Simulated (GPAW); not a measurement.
**BiCl3 monolayer: work function by functional and basis**

How far do functional and basis move the work function of BiCl3 monolayer? Where a layer proves gapped, the work function hangs on where the smearing puts the Fermi level, and the band edges take its place.

Program: GPAW 26.7.0. Level of theory: GPAW, PAW setups; layer in a repeated cell with vacuum, relaxation of atoms and in-plane cell, in the first sound run; inputs show where later runs differ. Results are calculated unless marked as measured.

## (1) Starting point

The cell holds 8 atoms: 6 Cl and 2 Bi. Cell: a = 6.191 Å, b = 6.191 Å, c = 20.823 Å, α = 90.0°, β = 90.0°, γ = 120.0°. Vacuum lies along c.

## (2) Relaxation

Forces are removed first; all later runs use this geometry.

run.py reads:

```python
import json
import numpy as np
from ase import Atoms
from ase.filters import FrechetCellFilter
from ase.optimize import BFGS
from gpaw import GPAW, PW

slab = Atoms(
    ['Cl', 'Cl', 'Cl', 'Bi', 'Bi', 'Cl', 'Cl', 'Cl'],
    positions=[
        [3.96224, 0.00000, 9.00000],
        [-1.98112, 3.43140, 9.00000],
        [1.11438, 1.93016, 9.00000],
        [-0.00000, 3.57438, 10.41155],
        [3.09550, 1.78719, 10.41155],
        [2.22876, 0.00000, 11.82310],
        [-1.11438, 1.93016, 11.82310],
        [1.98112, 3.43140, 11.82310]],
    cell=[[6.191, 0.0, 0.0], [-3.0955, 5.36156, 0.0], [0.0, 0.0, 20.8231]],
    pbc=[True, True, True])

slab.calc = GPAW(mode=PW(600), xc='PBE', kpts={'size': (6, 6, 1), 'gamma': True},
                 occupations={'name': 'fermi-dirac', 'width': 0.05}, nbands='160%',
                 convergence={'density': 1e-05}, maxiter=200,
                 symmetry={'tolerance': 1e-3}, txt='slab.txt')
result = {}
# The in-plane cell is free; stress needs a cell that repeats along all three vectors
path = []
opt = BFGS(FrechetCellFilter(slab, mask=[1, 1, 0, 0, 0, 1]), maxstep=0.2)
opt.attach(lambda: path.append((slab.get_potential_energy(), slab.positions.tolist(), slab.get_forces().tolist())))
result['relaxed'] = bool(opt.run(fmax=0.02, steps=45))
result['path'] = path
result['cell'] = slab.cell.tolist()
print('in-plane lattice', slab.cell.cellpar().round(4)[[0, 1, 5]])
energy = slab.get_potential_energy()
fermi = slab.calc.get_fermi_level()
v = slab.calc.get_electrostatic_potential().mean((0, 1)) - fermi
n = slab.calc.get_pseudo_density().mean((0, 1))
L = slab.cell[2, 2]
z = np.arange(len(v)) * L / len(v)
low, high = slab.positions[:, 2].min(), slab.positions[:, 2].max()
below, above = np.interp([low - 6.8, high + 6.8], z, v)
slopes = [np.interp(x, z, np.gradient(v, z)) for x in (low - 6.8, high + 6.8)]
eps = np.array([[slab.calc.get_eigenvalues(k, s) for k in range(len(slab.calc.get_ibz_k_points()))]
                for s in range(slab.calc.get_number_of_spins())]) - fermi
top, bottom = eps[eps < 0].max(), eps[eps > 0].min()
dipole = slab.get_dipole_moment()[2]
print(f'energy {energy:.4f} eV, Fermi level {fermi:.4f} eV, dipole {dipole:.5f} e A')
print(f'potential 6.8 A off the faces, from the Fermi level: lower {below:.4f} eV, upper {above:.4f} eV')
print(f'slope of the potential there: lower {slopes[0]:.5f}, upper {slopes[1]:.5f} eV/A')
print(f'nearest levels on the mesh: {top:.4f} and {bottom:.4f} eV')
print('magnetic moment', round(slab.get_magnetic_moment(), 3))
result.update(energy=energy, fermi=fermi, dipole=dipole, below=below, above=above, slopes=slopes, edges=[top, bottom],
              z=z.tolist(), v=v.tolist(), n=n.tolist(), positions=slab.positions.tolist(),
              forces=slab.get_forces(apply_constraint=False).tolist(), moments=slab.get_magnetic_moments().tolist())
json.dump(result, open('result.json', 'w'))
```

Started as:

```sh
OMP_NUM_THREADS=1 OPENBLAS_NUM_THREADS=1 python run.py
```

Log:

```text
Step          Energy          fmax
BFGS:    0      -22.258787        4.715194
BFGS:    1      -24.399967        3.575693
BFGS:    2      -27.327366        1.290476
BFGS:    3      -27.591027        0.745543
BFGS:    4      -27.631746        0.537398
BFGS:    5      -27.650156        0.451528
BFGS:    6      -27.705808        0.407445
BFGS:    7      -27.799738        0.515591
BFGS:    8      -27.932479        0.517536
BFGS:    9      -28.061196        0.359458
BFGS:   10      -28.116002        0.143181
BFGS:   11      -28.121077        0.098925
BFGS:   12      -28.122036        0.094849
BFGS:   13      -28.123623        0.089742
BFGS:   14      -28.127386        0.082001
BFGS:   15      -28.135919        0.107650
BFGS:   16      -28.148393        0.092459
BFGS:   17      -28.155428        0.043902
BFGS:   18      -28.157432        0.010249
in-plane lattice [  7.1287   7.1287 120.    ]
energy -28.1574 eV, Fermi level -4.0439 eV, dipole 0.00011 e A
potential 6.8 A off the faces, from the Fermi level: lower 6.3165 eV, upper 6.3165 eV
slope of the potential there: lower -0.00000, upper 0.00000 eV/A
nearest levels on the mesh: -1.4684 and 1.8756 eV
magnetic moment 0.0
```

The job ended after 83 min (1 thread of Arm Neoverse V1, shared host; peak memory 1.2 GiB).

This step gave:

```
dipole along the normal                    : 1.13e-4 e·Å
levels nearest the Fermi level on the mesh : -1.468, 1.876 eV from the Fermi level
```

The electrostatic potential energy of an electron (without an applied field's), less the Fermi level, planar mean by z:

| z (Å) | electrostatic potential energy of an electron (without an applied field's), less the Fermi level, planar mean (eV) |
| --- | --- |
| 0.0 | 6.32 |
| 0.5 | 6.32 |
| 1.0 | 6.32 |
| 1.5 | 6.32 |
| 2.0 | 6.32 |
| 2.5 | 6.32 |
| 3.0 | 6.32 |
| 3.5 | 6.32 |
| 4.0 | 6.32 |
| 4.5 | 6.32 |
| 5.0 | 6.32 |
| 5.5 | 6.32 |
| 6.0 | 6.31 |
| 6.5 | 6.30 |
| 7.0 | 6.25 |
| 7.5 | 5.98 |
| 8.0 | 4.47 |
| 8.5 | -2.52 |
| 9.0 | -7.44 |
| 9.5 | -0.701 |
| 10.0 | -4.27 |
| 10.5 | -7.88 |
| 11.0 | -2.09 |
| 11.5 | -1.97 |
| 12.0 | -8.56 |
| 12.5 | 1.03 |
| 13.0 | 5.30 |
| 13.5 | 6.13 |
| 14.0 | 6.28 |
| 14.5 | 6.31 |
| 15.0 | 6.32 |
| 15.5 | 6.32 |
| 16.0 | 6.32 |
| 16.5 | 6.32 |
| 17.0 | 6.32 |
| 17.5 | 6.32 |
| 18.0 | 6.32 |
| 18.5 | 6.32 |
| 19.0 | 6.32 |
| 19.5 | 6.32 |
| 20.0 | 6.32 |
| 20.5 | 6.32 |

The pseudo valence density, planar mean oscillates, so the rows of the table below give means over windows of 1 Å about each position, cut where the curve ends. Its maxima inside the range that stand out by 2 % of the span (Å: e/Å³): 9.2: 0.347, 10.4: 0.670, 11.6: 0.347. Its minima: 9.7: 0.245, 11.1: 0.245.

Pseudo valence density, planar mean against z; means over each step:

z (Å), pseudo valence density, planar mean (e/Å³) and a bar:
```
        5      0.000 
        6      0.000 
        7      0.006 
        8      0.136 ##########
        9      0.319 #######################
       10      0.412 ##############################
       11      0.354 ##########################
       12      0.316 #######################
       13      0.089 ######
       14      0.004 
       15      0.000 
       16      0.000
```

The relaxation lowered the energy of the cell by 5.90 eV (energies extrapolated to zero smearing; the optimiser's log prints free energies). The largest force left on a free atom is 0.0069 eV/Å.

## (3) The slab's potential

The work function is the vacuum plateau of the electrostatic potential less the Fermi level; a dipole layer lets the two faces have plateaus of their own.

This step: GPAW, PAW setups; slab in vacuum (GPAW 26.7.0).

The cell differs from the one that the last finished run ended in (c 20.823 → 21.137 Å).

run.py reads:

```python
import json
import numpy as np
from ase import Atoms
from gpaw import GPAW, PW

slab = Atoms(
    ['Cl', 'Cl', 'Cl', 'Bi', 'Bi', 'Cl', 'Cl', 'Cl'],
    positions=[
        [4.50103, 0.00000, 9.00000],
        [-2.25051, 3.89801, 9.00000],
        [1.31384, 2.27563, 9.00000],
        [0.00000, 4.11577, 10.56874],
        [3.56435, 2.05788, 10.56874],
        [2.62768, -0.00000, 12.13748],
        [-1.31384, 2.27563, 12.13748],
        [2.25051, 3.89801, 12.13748]],
    cell=[[7.12871, 0.0, 0.0], [-3.56435, 6.17364, 0.0], [0.0, 0.0, 21.1375]],
    pbc=[True, True, False])

slab.calc = GPAW(mode=PW(400), xc='PBE', kpts={'size': (6, 6, 1), 'gamma': True},
                 occupations={'name': 'fermi-dirac', 'width': 0.05}, nbands='160%',
                 convergence={'density': 1e-05}, maxiter=200,
                 poissonsolver={'dipolelayer': 'xy'},
                 symmetry={'tolerance': 1e-3}, txt='slab.txt')
result = {}
energy = slab.get_potential_energy()
fermi = slab.calc.get_fermi_level()
v = slab.calc.get_electrostatic_potential().mean((0, 1)) - fermi
n = slab.calc.get_pseudo_density().mean((0, 1))
L = slab.cell[2, 2]
z = np.arange(len(v)) * L / len(v)
low, high = slab.positions[:, 2].min(), slab.positions[:, 2].max()
below, above = np.interp([low - 6.8, high + 6.8], z, v)
slopes = [np.interp(x, z, np.gradient(v, z)) for x in (low - 6.8, high + 6.8)]
eps = np.array([[slab.calc.get_eigenvalues(k, s) for k in range(len(slab.calc.get_ibz_k_points()))]
                for s in range(slab.calc.get_number_of_spins())]) - fermi
top, bottom = eps[eps < 0].max(), eps[eps > 0].min()
dipole = slab.get_dipole_moment()[2]
print(f'energy {energy:.4f} eV, Fermi level {fermi:.4f} eV, dipole {dipole:.5f} e A')
print(f'potential 6.8 A off the faces, from the Fermi level: lower {below:.4f} eV, upper {above:.4f} eV')
print(f'slope of the potential there: lower {slopes[0]:.5f}, upper {slopes[1]:.5f} eV/A')
print(f'nearest levels on the mesh: {top:.4f} and {bottom:.4f} eV')
print('magnetic moment', round(slab.get_magnetic_moment(), 3))
result.update(energy=energy, fermi=fermi, dipole=dipole, below=below, above=above, slopes=slopes, edges=[top, bottom],
              z=z.tolist(), v=v.tolist(), n=n.tolist(), positions=slab.positions.tolist(),
              forces=slab.get_forces(apply_constraint=False).tolist(), moments=slab.get_magnetic_moments().tolist())
json.dump(result, open('result.json', 'w'))
```

Log:

```text
energy -27.8976 eV, Fermi level -3.2237 eV, dipole -0.00042 e A
potential 6.8 A off the faces, from the Fermi level: lower 5.4616 eV, upper 5.4641 eV
slope of the potential there: lower -0.00001, upper 0.00001 eV/A
nearest levels on the mesh: -2.3245 and 1.0227 eV
magnetic moment 0.0
```

Run time: 3.2 min. Hardware: 1 thread; peak memory 0.49 GiB.

Numbers from this step:

* dipole along the normal: -4.22e-4 e·Å
* levels nearest the Fermi level on the mesh: -2.324, 1.023 eV from the Fermi level
* upper work function: 5.464 eV
* lower work function: 5.462 eV
* upper ionisation energy: 7.789 eV

The electrostatic potential energy of an electron (without an applied field's), less the Fermi level, planar mean by z:

z (Å), electrostatic potential energy of an electron (without an applied field's), less the Fermi level, planar mean (eV) and a bar from the least value:
```
      0.0       5.46 ##############################
      0.5       5.46 ##############################
      1.0       5.46 ##############################
      1.5       5.46 ##############################
      2.0       5.46 ##############################
      2.5       5.46 ##############################
      3.0       5.46 ##############################
      3.5       5.46 ##############################
      4.0       5.46 ##############################
      4.5       5.46 ##############################
      5.0       5.46 ##############################
      5.5       5.46 ##############################
      6.0       5.46 ##############################
      6.5       5.45 ##############################
      7.0       5.42 ##############################
      7.5       5.26 ##############################
      8.0       4.37 ############################
      8.5      -0.18 ###################
      9.0      -9.39 
      9.5      -2.58 ##############
     10.0      -3.17 #############
     10.5      -8.75 #
     11.0      -4.85 #########
     11.5      -1.64 ################
     12.0      -8.54 ##
     12.5      -2.92 #############
     13.0       3.72 ##########################
     13.5       5.15 #############################
     14.0       5.40 ##############################
     14.5       5.45 ##############################
     15.0       5.46 ##############################
     15.5       5.46 ##############################
     16.0       5.46 ##############################
     16.5       5.46 ##############################
     17.0       5.46 ##############################
     17.5       5.46 ##############################
     18.0       5.46 ##############################
     18.5       5.46 ##############################
     19.0       5.46 ##############################
     19.5       5.46 ##############################
     20.0       5.46 ##############################
     20.5       5.46 ##############################
     21.0       5.46 ##############################
```

Pseudo valence density, planar mean against z:

```
z (Å)  pseudo valence density, planar mean (e/Å³)
 0.00                                     -1.0e-6
 0.65                                      1.1e-6
 1.08                                      1.1e-6
 1.73                                     -1.0e-6
 2.16                                     -1.0e-6
 2.80                                      1.1e-6
 3.45                                     -1.0e-6
 3.88                                     -9.9e-7
 4.53                                      1.8e-6
 5.18                                      4.2e-6
 5.61                                      2.1e-5
 6.25                                      1.9e-4
 6.69                                      8.0e-4
 7.33                                     0.00707
 7.98                                      0.0638
 8.41                                       0.219
 9.06                                       0.313
 9.71                                       0.264
10.14                                       0.334
10.78                                       0.541
11.22                                       0.248
11.86                                       0.349
12.51                                       0.305
12.94                                       0.126
13.59                                      0.0148
14.24                                     0.00164
14.67                                      3.9e-4
15.31                                      4.7e-5
15.75                                      1.2e-5
16.39                                           0
17.04                                      1.3e-6
17.47                                      1.2e-6
18.12                                     -1.0e-6
18.76                                      1.1e-6
19.20                                      1.1e-6
19.84                                     -1.0e-6
20.27                                     -1.0e-6
20.92                                      1.1e-6
```

The layer is gapped, so the Fermi level lies somewhere inside the gap, set by smearing and numerics, and these work functions are no property of the material; the band edges below the vacuum level are. The potential is flat to 9.5e-6 eV/Å where it is read, so the vacuum is wide enough.

## (4) Self-consistent run: xc = "vdW-DF2"

The same geometry under vdW-DF2, to see how far the functional moves the levels against the vacuum (the van der Waals functionals take revPBE setups).

run.py, as its differences from that of step 3:

```diff
@@ -19,3 +19,3 @@
 
-slab.calc = GPAW(mode=PW(400), xc='PBE', kpts={'size': (6, 6, 1), 'gamma': True},
+slab.calc = GPAW(mode=PW(400), xc='vdW-DF2', kpts={'size': (6, 6, 1), 'gamma': True},
                  occupations={'name': 'fermi-dirac', 'width': 0.05}, nbands='160%',
```

Log:

```text
energy -545.5899 eV, Fermi level -3.5880 eV, dipole -0.00042 e A
potential 6.8 A off the faces, from the Fermi level: lower 5.8845 eV, upper 5.8870 eV
slope of the potential there: lower -0.00001, upper 0.00001 eV/A
nearest levels on the mesh: -2.2988 and 1.0554 eV
magnetic moment 0.0
```

Run time: 3.8 min. Hardware: 1 thread; peak memory 1.1 GiB.

This step gave:

```yaml
dipole_along_the_normal: -4.20e-4 e·Å
levels_nearest_the_fermi_level_on_the_mesh: -2.299, 1.055 eV from the Fermi level
upper_work_function: 5.887 eV
lower_work_function: 5.885 eV
upper_ionisation_energy: 8.186 eV
```

The electrostatic potential energy of an electron (without an applied field's), less the Fermi level, planar mean by z:

| z (Å) | electrostatic potential energy of an electron (without an applied field's), less the Fermi level, planar mean (eV) |
| --- | --- |
| 0.0 | 5.89 |
| 0.5 | 5.88 |
| 1.0 | 5.88 |
| 1.5 | 5.88 |
| 2.0 | 5.88 |
| 2.5 | 5.88 |
| 3.0 | 5.88 |
| 3.5 | 5.88 |
| 4.0 | 5.88 |
| 4.5 | 5.88 |
| 5.0 | 5.88 |
| 5.5 | 5.88 |
| 6.0 | 5.88 |
| 6.5 | 5.88 |
| 7.0 | 5.84 |
| 7.5 | 5.66 |
| 8.0 | 4.73 |
| 8.5 | 0.124 |
| 9.0 | -9.14 |
| 9.5 | -2.42 |
| 10.0 | -3.10 |
| 10.5 | -8.70 |
| 11.0 | -4.79 |
| 11.5 | -1.50 |
| 12.0 | -8.31 |
| 12.5 | -2.63 |
| 13.0 | 4.06 |
| 13.5 | 5.54 |
| 14.0 | 5.82 |
| 14.5 | 5.87 |
| 15.0 | 5.88 |
| 15.5 | 5.89 |
| 16.0 | 5.89 |
| 16.5 | 5.89 |
| 17.0 | 5.89 |
| 17.5 | 5.89 |
| 18.0 | 5.89 |
| 18.5 | 5.89 |
| 19.0 | 5.89 |
| 19.5 | 5.89 |
| 20.0 | 5.89 |
| 20.5 | 5.89 |
| 21.0 | 5.89 |

The pseudo valence density, planar mean oscillates, so the rows of the table below give means over windows of 1 Å about each position, cut where the curve ends. Its maxima inside the range that stand out by 2 % of the span (Å: e/Å³): 9.3: 0.350, 10.6: 0.670, 11.9: 0.350. Its minima: 9.9: 0.246, 11.2: 0.246.

Table of pseudo valence density, planar mean by z; means over each step:

z (Å), pseudo valence density, planar mean (e/Å³) and a bar:
```
        5      0.000 
        6      0.000 
        7      0.004 
        8      0.097 #######
        9      0.315 #######################
       10      0.360 ###########################
       11      0.403 ##############################
       12      0.319 ########################
       13      0.130 ##########
       14      0.007 
       15      0.000 
       16      0.000
```

Force by atom:

```csv
atom,x (eV/Å),y (eV/Å),z (eV/Å),size
Cl1,0.302,0.000,-0.424,0.520
Cl2,-0.151,0.261,-0.424,0.520
Cl3,-0.151,-0.261,-0.424,0.520
Bi4,0.000,0.000,0.000,0.000
Bi5,0.000,0.000,0.000,0.000
Cl6,-0.302,0.000,0.424,0.520
Cl7,0.151,-0.261,0.424,0.520
Cl8,0.151,0.261,0.424,0.520
```

The highest filled level lies 2.30 eV under the Fermi level, so the ionisation energy from the upper face is 5.887 + 2.30 = 8.186 eV, against 7.789 eV in the base run.

## (5) Self-consistent run: xc = "revPBE"

The same geometry under revPBE, to see how far the functional moves the levels against the vacuum.

run.py, as its differences from that of step 4:

```diff
@@ -19,3 +19,3 @@
 
-slab.calc = GPAW(mode=PW(400), xc='vdW-DF2', kpts={'size': (6, 6, 1), 'gamma': True},
+slab.calc = GPAW(mode=PW(400), xc='revPBE', kpts={'size': (6, 6, 1), 'gamma': True},
                  occupations={'name': 'fermi-dirac', 'width': 0.05}, nbands='160%',
```

Log:

```text
energy -26.3335 eV, Fermi level -3.0782 eV, dipole -0.00042 e A
potential 6.8 A off the faces, from the Fermi level: lower 5.3170 eV, upper 5.3195 eV
slope of the potential there: lower -0.00001, upper 0.00001 eV/A
nearest levels on the mesh: -2.3883 and 1.0283 eV
magnetic moment 0.0
```

The job ended after 3.2 min (1 thread; peak memory 0.49 GiB).

Numbers from this step:

* dipole along the normal: -4.22e-4 e·Å
* levels nearest the Fermi level on the mesh: -2.388, 1.028 eV from the Fermi level
* upper work function: 5.319 eV
* lower work function: 5.317 eV
* upper ionisation energy: 7.708 eV

Electrostatic potential energy of an electron (without an applied field's), less the Fermi level, planar mean against z:

```csv
z (Å),"electrostatic potential energy of an electron (without an applied field's), less the Fermi level, planar mean (eV)"
0.0,5.32
0.5,5.32
1.0,5.32
1.5,5.32
2.0,5.32
2.5,5.32
3.0,5.32
3.5,5.32
4.0,5.32
4.5,5.32
5.0,5.32
5.5,5.32
6.0,5.32
6.5,5.31
7.0,5.28
7.5,5.12
8.0,4.24
8.5,-0.314
9.0,-9.53
9.5,-2.73
10.0,-3.33
10.5,-8.93
11.0,-5.02
11.5,-1.79
12.0,-8.68
12.5,-3.06
13.0,3.59
13.5,5.00
14.0,5.26
14.5,5.31
15.0,5.32
15.5,5.32
16.0,5.32
16.5,5.32
17.0,5.32
17.5,5.32
18.0,5.32
18.5,5.32
19.0,5.32
19.5,5.32
20.0,5.32
20.5,5.32
21.0,5.32
```

The highest filled level lies 2.39 eV under the Fermi level, so the ionisation energy from the upper face is 5.319 + 2.39 = 7.708 eV, against 7.789 eV in the base run.

(Part 1 of 2 ends here.)

[Logs are printed without paths, hosts, clocks, repeated set-up lines and the standing remarks that a program may print on its own settings, such as how far it seeks lower states.]

[Hosts, paths, dates, database ids (printed as entryN), source tags and the programs' standing remarks are cut or masked in the printed files.]
